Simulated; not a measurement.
Entries from a set of simulations; values are calculated unless marked as measured.

```
! title: TlB2 (built on the sites of a database entry of AgB2): from the cell to its phonons
! method: DFT LDA, scalar-relativistic, plane waves, PAW
! program: unnamed code
! settings of one run: cutoff 420 eV, 15×15×8 k-mesh, 3×3×2 q-mesh, Methfessel-Paxton occupations, smearing width 0.15 eV
! cost: 6 runs, 2.8 min in all on 8 threads of Arm Neoverse V1, shared host (the runs of this entry)
! notes: The structure was built from a prototype and need not be the compound’s stable phase. The program’s warnings: vibrations at or below zero. With no gap, or one that is small against the smearing, the frequencies hang on the k mesh and the smearing, most of all near Kohn anomalies. The phonon runs are without spin polarisation, although the cell has an odd electron count. Spin-orbit coupling is left out, which can matter for the heavy elements here. The starting cell was built on a prototype and not taken from a measurement, so the phase need not exist. These are harmonic frequencies at zero temperature: [rest of the remark cut]
! space group after relaxation (within 0.01 Å): P6/mmm
! volume per atom: 13.0 Å³
! electronic character: no gap on this mesh
! highest optical mode at the zone centre (no LO-TO term): 544 cm⁻¹
! lowest optical zone-centre mode: -28.5 cm⁻¹
! lowest mode on the q mesh (acoustic modes at Γ apart): -58.4 cm⁻¹
! highest frequency on the path or at a solved wavevector: 748 cm⁻¹
! imaginary modes on the 3×3×2 q mesh: yes
CELL_PARAMETERS angstrom
3.08362 0.00000 0.00000
-1.54181 2.67049 0.00000
0.00000 0.00000 4.72556
ATOMIC_POSITIONS crystal
Tl 0.00000 0.00000 0.00000
B 0.33333 0.66667 0.50000
B 0.66667 0.33333 0.50000
```

[Logs are printed without paths, hosts, clocks, repeated set-up lines and the standing remarks that a program may print on its own settings, such as how far it seeks lower states.]

[Hosts, paths, dates, database ids (printed as entryN), source tags and the programs' standing remarks are cut or masked in the printed files.]
